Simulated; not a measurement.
## Scatterers in a linear In chain

Which defect blocks the current most, and in which spin?

Main program and level: unnamed code; DFT LDA, plane waves, PAW; relaxation of a chain's period, in the first sound run; inputs show where later runs differ.

Most raw output is cut from this account.

## (1) The starting structure

The cell holds 1 atom: 1 In. Cell: a = 7.500 Å, b = 7.500 Å, c = 2.641 Å, α = 90.0°, β = 90.0°, γ = 90.0°. Vacuum lies along a and b. The structure's axis is c.

## (2) Relaxation of atoms and period

Band widths follow the bond lengths, so the chain is relaxed first. The atoms and the third cell vector are free; the box across stays fixed as vacuum. Moments are seeded so that a magnetic state can form if it lies lower. A Fermi-Dirac smearing is set since the result may be a metal. The pressure printed is a third of the stress's trace over the whole box, vacuum included; only the stress along the axis is relaxed.

The input, input.yaml:

```yaml
crystal:
  lattice:
    - [7.5, 0.0, 0.0]
    - [0.0, 7.5, 0.0]
    - [0.0, 0.0, 2.6412]
  atoms:
    - { symbol: In, position: [0.5, 0.5, 0.0], spin: 0.5 }
magnetization:
  spin_polarized: true
kpoints:
  mp_grid: { grid: [1, 1, 31] }
scf:
  occupations: { method: fermi_dirac, width: 0.05 }
hamiltonian:
  xc: lda
relax:
  cell: { fix: [a, b, alpha, beta, gamma] }
  max_steps: 60
```

Run with:

```bash
> dft run input.yaml --threads 4 --pin off --max-ram 8192MiB --backend cpu --events-out ev --progress --plain --runs-dir out
```

It took 4.3 s on 4 threads of Arm Neoverse V1, shared host; peak memory 0.37 GiB; 15 s of CPU time.

Relaxation path:

```tsv
step	energy less that of the first step (eV)	largest force component (eV/Å)	pressure (GPa)	volume (Å³)
1	0.0000	0.0000	0.38	148.57
2	-0.0051	0.0000	0.18	150.50
3	-0.0053	0.0000	0.14	150.95
4*	-0.0054	0.0000	0.14	150.95
```

Relaxation steps marked * repeat the geometry before them on a plane-wave basis chosen anew for their cell, so energy and pressure can jump there.

```tsv
cell as run	before	after	change
c (Å)	2.641	2.683	+1.6 %
```

The relaxed structure:

```cif
data_structure
_symmetry_space_group_name_H-M 'P 1'
_symmetry_Int_Tables_number 1
_cell_length_a 7.5000
_cell_length_b 7.5000
_cell_length_c 2.6835
_cell_angle_alpha 90.000
_cell_angle_beta 90.000
_cell_angle_gamma 90.000
_cell_volume 150.95
loop_
_atom_site_label
_atom_site_type_symbol
_atom_site_fract_x
_atom_site_fract_y
_atom_site_fract_z
_atom_site_occupancy
In1 In 0.50000 0.50000 0.00000 1
```

This step gave:

* energy at zero smearing: -5455.5697 eV
* cell length along the wire: 2.683 Å

The cell's length comes to 2.683 Å with no moment.

## (3) The perfect wire

This step: DFT LDA, plane waves, PAW; channels and complex bands of a perfect chain.

At the relaxed period the Bloch states of the perfect chain are found at each energy: those that move forward count the open channels, and those that decay describe how a disturbance dies away inside the wire itself. An energy step of 0.035 eV is under the 0.039 eV that the program asks for its thermal average at 300 K.

The input, input.yaml:

```yaml
crystal:
  lattice:
    - [7.5, 0.0, 0.0]
    - [0.0, 7.5, 0.0]
    - [0.0, 0.0, 2.6834717747]
  atoms:
    - { symbol: In, position: [0.5, 0.5, 0.0] }
kpoints:
  mp_grid: { grid: [1, 1, 30] }
scf:
  occupations: { method: fermi_dirac, width: 0.05 }
hamiltonian:
  xc: lda
output:
  transmission:
    e_range: [-2, 2]
    de: 0.035
    kmesh: [1, 1]
    reduced_basis: true
    leads: [[0, 0]]
```

Run time: 8.8 s. Hardware: 4 threads; peak memory 0.48 GiB; 32 s of CPU time.

This step gave:

```
energy at zero smearing                                  : -5455.5688 eV
channels at the energy nearest the Fermi level, one spin : 3
conductance of the lead as this run defines it           : 3.000 G₀
band gap                                                 : 0 eV
```

Open channels of the lead, one spin against energy, zero at the Fermi level:

energy (eV), open channels of the lead, one spin and a bar:
```
   -2.000       1.00 ##########
   -1.790       1.00 ##########
   -1.615       1.00 ##########
   -1.405       1.00 ##########
   -1.195       0.00 
   -0.985       0.00 
   -0.810       0.00 
   -0.600       1.00 ##########
   -0.390       1.00 ##########
   -0.215       3.00 ##############################
   -0.005       3.00 ##############################
    0.205       3.00 ##############################
    0.415       3.00 ##############################
    0.590       3.00 ##############################
    0.800       3.00 ##############################
    1.010       3.00 ##############################
    1.185       3.00 ##############################
    1.395       3.00 ##############################
    1.605       3.00 ##############################
    1.815       3.00 ##############################
```

The slowest values at each energy, most degenerate partners merged, listed up to 1.5 1/Å. The Im kz of the slowest decaying states by energy, zero at the Fermi level:

```tsv
energy (eV)	decay 1 (Å⁻¹)	decay 2 (Å⁻¹)	decay 3 (Å⁻¹)	decay 4 (Å⁻¹)
-2.000	0.589	1.14	1.28	1.36
-1.790	0.555	1.11	1.25	1.34
-1.615	0.524	1.09	1.23	1.33
-1.405	0.483	1.07	1.21	1.31
-1.195	0.0157	0.438	1.04	1.19
-0.985	0.0214	0.387	1.01	1.16
-0.810	0.0048	0.338	0.986	1.14
-0.600	0.266	0.957	1.12	1.25
-0.390	0.163	0.926	1.09	1.23
-0.215	0.900	1.07	1.21	1.26
-0.005	0.868	1.04	1.19	1.24
0.205	0.834	1.01	1.18	1.22
0.415	0.799	0.986	1.16	1.19
0.590	0.768	0.962	1.14	1.17
0.800	0.730	0.932	1.12	1.15
1.010	0.690	0.901	1.10	1.12
1.185	0.654	0.875	1.08	1.10
1.395	0.609	0.842	1.06	1.07
1.605	0.560	0.807	1.03	1.04
1.815	0.507	0.772	1.01	1.02
```

By hand: the program gives 4.1322 × 10^14 S/m² over the cell's cross-section of 56.25 Å² = 5.625 × 10^-19 m², so one cell conducts 2.324 × 10^-4 S. Divided by G0 = 2e²/h = 7.748 × 10^-5 S this is 3.00 G0, a resistance of 4.30 kΩ.

At the computed energy nearest the Fermi level there are 3 channels a spin, and the thermal average gives 3.00 G₀.

## (4) Relaxing the junction, 12 atoms, defect one In replaced by C

This step: DFT LDA, plane waves, PAW; relaxation of a junction in a chain, ends held.

System of this step: linear In chain, one In replaced by C. The cell holds 12 atoms: 11 In and 1 C. Its edges and angles: a = 7.500 Å, b = 7.500 Å, c = 31.014 Å, α = 90.0°, β = 90.0°, γ = 90.0°. Regions: held atoms, 7 atoms (7 In); free atoms, 5 atoms (4 In and 1 C). Vacuum lies along a and b. The structure's axis is c.

5 atoms at the defect are free to relax, while 7 stay where the perfect chain has them, so that the ends still repeat as a lead.

The input, input.yaml:

```yaml
crystal:
  lattice:
    - [7.5, 0.0, 0.0]
    - [0.0, 7.5, 0.0]
    - [0.0, 0.0, 31.013661297]
  atoms:
    - { symbol: In, position: [0.5, 0.5, 0.0] }
    - { symbol: In, position: [0.5, 0.5, 0.086525475] }
    - { symbol: In, position: [0.5, 0.5, 0.17305095] }
    - { symbol: In, position: [0.5, 0.5, 0.259576425] }
    - { symbol: In, position: [0.5, 0.5, 0.3461019] }
    - { symbol: In, position: [0.5, 0.5, 0.432627375] }
    - { symbol: C, position: [0.5, 0.5, 0.5] }
    - { symbol: In, position: [0.5, 0.5, 0.567372625] }
    - { symbol: In, position: [0.5, 0.5, 0.6538981] }
    - { symbol: In, position: [0.5, 0.5, 0.740423575] }
    - { symbol: In, position: [0.5, 0.5, 0.82694905] }
    - { symbol: In, position: [0.5, 0.5, 0.913474525] }
kpoints:
  mp_grid: { grid: [1, 1, 2] }
scf:
  occupations: { method: fermi_dirac, width: 0.05 }
hamiltonian:
  xc: lda
relax:
  constraints: [{ sites: [0, 1, 2, 3, 9, 10, 11] }]
  f_tol: 0.03
  max_steps: 40
```

Elapsed: 17 s, on 4 threads; peak memory 1.9 GiB.

Step by step:

```tsv
step	energy less that of the first step (eV)	largest force component (eV/Å)
1	0.0000	2.0589
2	-0.3171	0.0477
3	-0.3171	0.0473
4	-0.3176	0.0132
```

Forces are held to the 16 operations that the run works with; a distortion that breaks them can't arise in this run.

The atoms that moved most (Å):

```tsv
atom	dx	dy	dz	length
In6	0.000	0.000	0.135	0.135
In8	0.000	0.000	-0.135	0.135
In5	0.000	0.000	0.089	0.089
In9	0.000	0.000	-0.089	0.089
```

This step gave:

| Quantity | Value |
| --- | --- |
| energy at zero smearing | -60250.2212 eV |

The largest force component on a free atom ends at 0.013 eV/Å, under the limit of 0.03. C ends nearest to In at 1.95 Å and In at 1.95 Å.

## (5) Transmission between the leads, 12 atoms, defect one In replaced by C

This step: DFT LDA, plane waves, PAW; transmission of a junction in a chain.

The cell is now read as a scatterer between two semi-infinite leads, named by two sites one period apart. The scattering states in its self-consistent potential are matched to the leads' states at each energy. One point across is taken, as for a wire in vacuum.

The input, input.yaml:

```yaml
crystal:
  lattice:
    - [7.5, 0.0, 0.0]
    - [0.0, 7.5, 0.0]
    - [0.0, 0.0, 31.013661297]
  atoms:
    - { symbol: In, position: [0.5, 0.5, 0.0] }
    - { symbol: In, position: [0.5, 0.5, 0.086525475] }
    - { symbol: In, position: [0.5, 0.5, 0.17305095] }
    - { symbol: In, position: [0.5, 0.5, 0.259576425] }
    - { symbol: In, position: [0.5, 0.5, 0.3489777783] }
    - { symbol: In, position: [0.5, 0.5, 0.4369817206] }
    - { symbol: C, position: [0.5, 0.5, 0.5] }
    - { symbol: In, position: [0.5, 0.5, 0.5630182794] }
    - { symbol: In, position: [0.5, 0.5, 0.6510222217] }
    - { symbol: In, position: [0.5, 0.5, 0.740423575] }
    - { symbol: In, position: [0.5, 0.5, 0.82694905] }
    - { symbol: In, position: [0.5, 0.5, 0.913474525] }
kpoints:
  mp_grid: { grid: [1, 1, 4] }
scf:
  occupations: { method: fermi_dirac, width: 0.05 }
hamiltonian:
  xc: lda
output:
  transmission:
    e_range: [-2, 2]
    de: 0.035
    kmesh: [1, 1]
    reduced_basis: true
    leads: [[11, 0]]
  dos: { projected: true, e_range: [-4, 3] }
  write_potential: true
  write_density: true
  volumetric_format: npy
  elf: true
```

Run time: 44 s. Hardware: 4 threads; peak memory 2.6 GiB; 2.7 min of CPU time.

Numbers from this step:

- energy at zero smearing: -60250.2840 eV
- transmission at the energy nearest the Fermi level, one spin: 1.761
- step of the lead's Hamiltonian: 37.4 meV
- conductance of the junction: 1.730 G₀

Table of transmission, one spin by energy, zero at the Fermi level:

energy (eV), transmission, one spin and a bar:
```
   -2.000       0.81 ##############
   -1.895       0.81 ##############
   -1.790       0.81 ##############
   -1.685       0.80 ##############
   -1.615       0.79 #############
   -1.510       0.76 #############
   -1.405       0.65 ###########
   -1.300       0.00 
   -1.195       0.00 
   -1.090       0.00 
   -0.985       0.00 
   -0.915       0.00 
   -0.810       0.67 ###########
   -0.705       0.78 #############
   -0.600       0.80 ##############
   -0.495       0.79 ##############
   -0.390       0.78 #############
   -0.285       0.79 #############
   -0.215       0.93 ################
   -0.110       1.48 #########################
   -0.005       1.76 ##############################
    0.100       1.69 #############################
    0.205       1.56 ###########################
    0.310       1.48 #########################
    0.415       1.45 #########################
    0.485       1.44 #########################
    0.590       1.45 #########################
    0.695       1.46 #########################
    0.800       1.46 #########################
    0.905       1.45 #########################
    1.010       1.44 ########################
    1.115       1.42 ########################
    1.185       1.40 ########################
    1.290       1.39 ########################
    1.395       1.37 #######################
    1.500       1.37 #######################
    1.605       1.37 #######################
    1.710       1.39 ########################
    1.815       1.41 ########################
    1.885       1.43 ########################
```

The open channels of the lead, one spin by energy, zero at the Fermi level:

energy (eV), open channels of the lead, one spin and a bar:
```
    -2.00       1.00 ##########
    -1.90       1.00 ##########
    -1.79       1.00 ##########
    -1.69       1.00 ##########
    -1.58       1.00 ##########
    -1.48       1.00 ##########
    -1.37       1.00 ##########
    -1.23       0.00 
    -1.12       0.00 
    -1.02       0.00 
    -0.92       0.00 
    -0.81       1.00 ##########
    -0.70       1.00 ##########
    -0.60       1.00 ##########
    -0.49       1.00 ##########
    -0.39       1.00 ##########
    -0.28       3.00 ##############################
    -0.18       3.00 ##############################
    -0.07       3.00 ##############################
    -0.01       3.00 ##############################
     0.07       3.00 ##############################
     0.17       3.00 ##############################
     0.28       3.00 ##############################
     0.38       3.00 ##############################
     0.48       3.00 ##############################
     0.59       3.00 ##############################
     0.69       3.00 ##############################
     0.80       3.00 ##############################
     0.91       3.00 ##############################
     1.01       3.00 ##############################
     1.11       3.00 ##############################
     1.22       3.00 ##############################
     1.36       3.00 ##############################
     1.47       3.00 ##############################
     1.57       3.00 ##############################
     1.68       3.00 ##############################
     1.78       3.00 ##############################
     1.89       3.00 ##############################
     1.99       3.00 ##############################
```

Projected DOS an atom over height of the atomic layer and energy from the Fermi level. Layers: In In In In In In C In In In In In (hydrogen named only where alone); broadened by a Gaussian of 0.15 eV, since few k-points sample the long cell.

Values in states/eV, 22 rows by 12 columns, each cell a mean:
```
0.33 1.11 0.38 1.00 0.60 0.58 0.27 0.58 0.60 1.00 0.38 1.11
1.18 0.26 1.16 0.42 1.04 0.38 0.32 0.38 1.04 0.42 1.16 0.26
1.26 0.50 1.38 0.53 1.31 0.53 0.43 0.53 1.31 0.53 1.38 0.50
0.53 1.47 1.26 0.61 1.76 0.55 0.59 0.55 1.76 0.61 1.26 1.47
1.10 1.35 0.93 1.10 1.88 0.51 0.53 0.51 1.88 1.10 0.93 1.35
1.76 1.28 1.16 2.17 2.09 0.39 0.50 0.39 2.09 2.17 1.16 1.28
2.00 2.02 2.22 2.36 1.58 0.32 0.43 0.32 1.58 2.36 2.22 2.02
1.44 1.35 1.16 0.96 0.62 0.34 0.56 0.34 0.62 0.96 1.16 1.35
0.35 0.34 0.32 0.33 0.52 1.40 3.49 1.40 0.52 0.33 0.32 0.34
0.09 0.09 0.10 0.14 0.42 1.53 4.07 1.53 0.42 0.14 0.10 0.09
0.01 0.01 0.01 0.02 0.06 0.20 0.53 0.20 0.06 0.02 0.01 0.01
0.10 0.10 0.10 0.10 0.10 0.07 0.11 0.07 0.10 0.10 0.10 0.10
0.28 0.28 0.27 0.26 0.27 0.19 0.25 0.19 0.27 0.26 0.27 0.28
0.25 0.25 0.24 0.23 0.24 0.18 0.17 0.18 0.24 0.23 0.24 0.25
0.12 0.12 0.12 0.12 0.13 0.09 0.10 0.09 0.13 0.12 0.12 0.12
0.18 0.18 0.20 0.22 0.23 0.15 0.22 0.15 0.23 0.22 0.20 0.18
0.23 0.24 0.26 0.28 0.30 0.21 0.21 0.21 0.30 0.28 0.26 0.24
0.15 0.15 0.17 0.17 0.19 0.14 0.10 0.14 0.19 0.17 0.17 0.15
0.16 0.15 0.15 0.15 0.15 0.11 0.16 0.11 0.15 0.15 0.15 0.15
0.29 0.29 0.28 0.28 0.28 0.20 0.25 0.20 0.28 0.28 0.28 0.29
0.24 0.23 0.23 0.23 0.24 0.17 0.14 0.17 0.24 0.23 0.23 0.23
0.12 0.12 0.12 0.12 0.12 0.09 0.12 0.09 0.12 0.12 0.12 0.12
```
Columns: height of the atomic layer (Å) from 0 to 28.3 (not evenly spaced); rows upwards: energy from the Fermi level (eV) from -3.98 to 1.47.

Electrostatic potential energy in the ca plane at fractional y = 0.500, with atoms of In and C within 0.2 Å of it. With pseudopotentials it is smooth inside the atoms' cores, unlike the true potential.

Values in eV, 11 rows by 16 columns, each cell a mean:
```
  2   2   2   2   2   2   2   3   3   3   3   2   2   2   2   2
  2   2   2   2   2   2   2   3   3   3   3   2   2   2   2   2
  2   1   2   2   1   1   2   2   3   3   2   1   2   1   1   2
  0  -4  -2  -1  -5  -1  -2  -4   2   3  -2  -4   0  -5  -3   0
 -6 -33 -20 -10 -36 -12 -19 -33 -11 -17 -22 -31  -6 -32 -22  -8
-11 -43 -29 -17 -46 -19 -28 -43 -26 -36 -33 -41 -10 -42 -32 -15
 -4 -24 -13  -6 -27  -8 -13 -24  -5  -7 -15 -22  -4 -23 -15  -5
  1  -1   0   0  -2   0   0  -1   3   3   0  -1   1  -2  -1   1
  2   2   2   2   1   2   2   2   3   3   3   2   2   1   2   2
  2   2   2   2   2   2   2   3   3   3   3   2   2   2   2   2
  2   2   2   2   2   2   2   3   3   3   3   2   2   2   2   2
```
Columns run along c (16.0 Å, from fractional 0.21 to 0.73 of the cell; values clipped at the 3rd and 97th percentile), rows up along a (7.5 Å). Atoms in or near the plane, at fractional coordinates: In at (0.26, 0.50), In at (0.35, 0.50), In at (0.44, 0.50), C at (0.50, 0.50), In at (0.56, 0.50), In at (0.65, 0.50).

ELF in the ca plane at fractional y = 0.500, with atoms of In and C within 0.2 Å of it. It is the smooth field of the valence electrons, not physical close to the nuclei.

Ten even steps from '0' (0.00) to '9' (0.78), each cell a mean:
```
00000000000000000000000000000000000000000000
00000000000000000000000000000000000000000000
01111110001110000011110000000111100000111001
12233321112221111222221222212222211112222112
33344433233433222343333333333334432223443223
44454444444443334544334555543344444334444444
45543344554333445543334688754333455433345544
45433334553333346433334899963333355433334543
44321133543102345321124997973101345331123543
34310013442000245310014941872000245310013443
34310023443000345310014974972100245320013543
45332233543323345432234999973323355332234543
45433334554333356533334799863333455433334543
44544444455443445543334567654334554433445444
33455443334443323444333444433344443233444333
22334332223332111233322222222233321122332222
11122211111111000112111111111112110001111111
00001000000000000000000000000000000000000000
00000000000000000000000000000000000000000000
00000000000000000000000000000000000000000000
```
Columns run along c (16.0 Å, from fractional 0.21 to 0.73 of the cell), rows up along a (7.5 Å). Atoms in or near the plane, at fractional coordinates: In at (0.26, 0.50), In at (0.35, 0.50), In at (0.44, 0.50), C at (0.50, 0.50), In at (0.56, 0.50), In at (0.65, 0.50).

Valence density in the ca plane at fractional y = 0.500, with atoms of In and C within 0.2 Å of it. It is the smooth field of the valence electrons, not physical close to the nuclei.

Ten steps, logarithmic in the rise over the least value, from '0' (0 e/Å³) to '9' (11 e/Å³), each cell a mean:
```
00000000000000000000000000000000000000000000
00000000000000000000000000000000000000000000
00000000000000000000000000000000000000000000
00000000000000000000000000000000000000000000
00000000000000000000000000000000000000000000
00001000000000000000000000000000000000000000
11112211111222111112211111111222111112211111
22245532123454322235432233323454321235532122
32468853235787432468864455444787532368863224
33589974236998633479975555546899633479974335
33479963235898533479974455545898632479974235
22356642224665322356643344433566422346653223
11223321112333211123322222222233211123321112
00111110001111100111111111111111100011111001
00000000000000000000000000000000000000000000
00000000000000000000000000000000000000000000
00000000000000000000000000000000000000000000
00000000000000000000000000000000000000000000
00000000000000000000000000000000000000000000
00000000000000000000000000000000000000000000
```
Columns run along c (16.0 Å, from fractional 0.21 to 0.73 of the cell), rows up along a (7.5 Å). Atoms in or near the plane, at fractional coordinates: In at (0.26, 0.50), In at (0.35, 0.50), In at (0.44, 0.50), C at (0.50, 0.50), In at (0.56, 0.50), In at (0.65, 0.50).

By hand: the program gives 2.3830 × 10^14 S/m² over the cell's cross-section of 56.25 Å² = 5.625 × 10^-19 m², so one cell conducts 1.340 × 10^-4 S. Divided by G0 = 2e²/h = 7.748 × 10^-5 S this is 1.73 G0, a resistance of 7.46 kΩ.

The conductance is 1.73 G₀, with 3 channels a spin open in the lead. The lead's Hamiltonian steps by 37.4 meV, which the program calls too much for a lead.

(Continued in part 2 of 3.)

[Logs are printed without paths, hosts, clocks, repeated set-up lines and the standing remarks that a program may print on its own settings, such as how far it seeks lower states.]

[Hosts, paths, dates, database ids (printed as entryN), source tags and the programs' standing remarks are cut or masked in the printed files.]
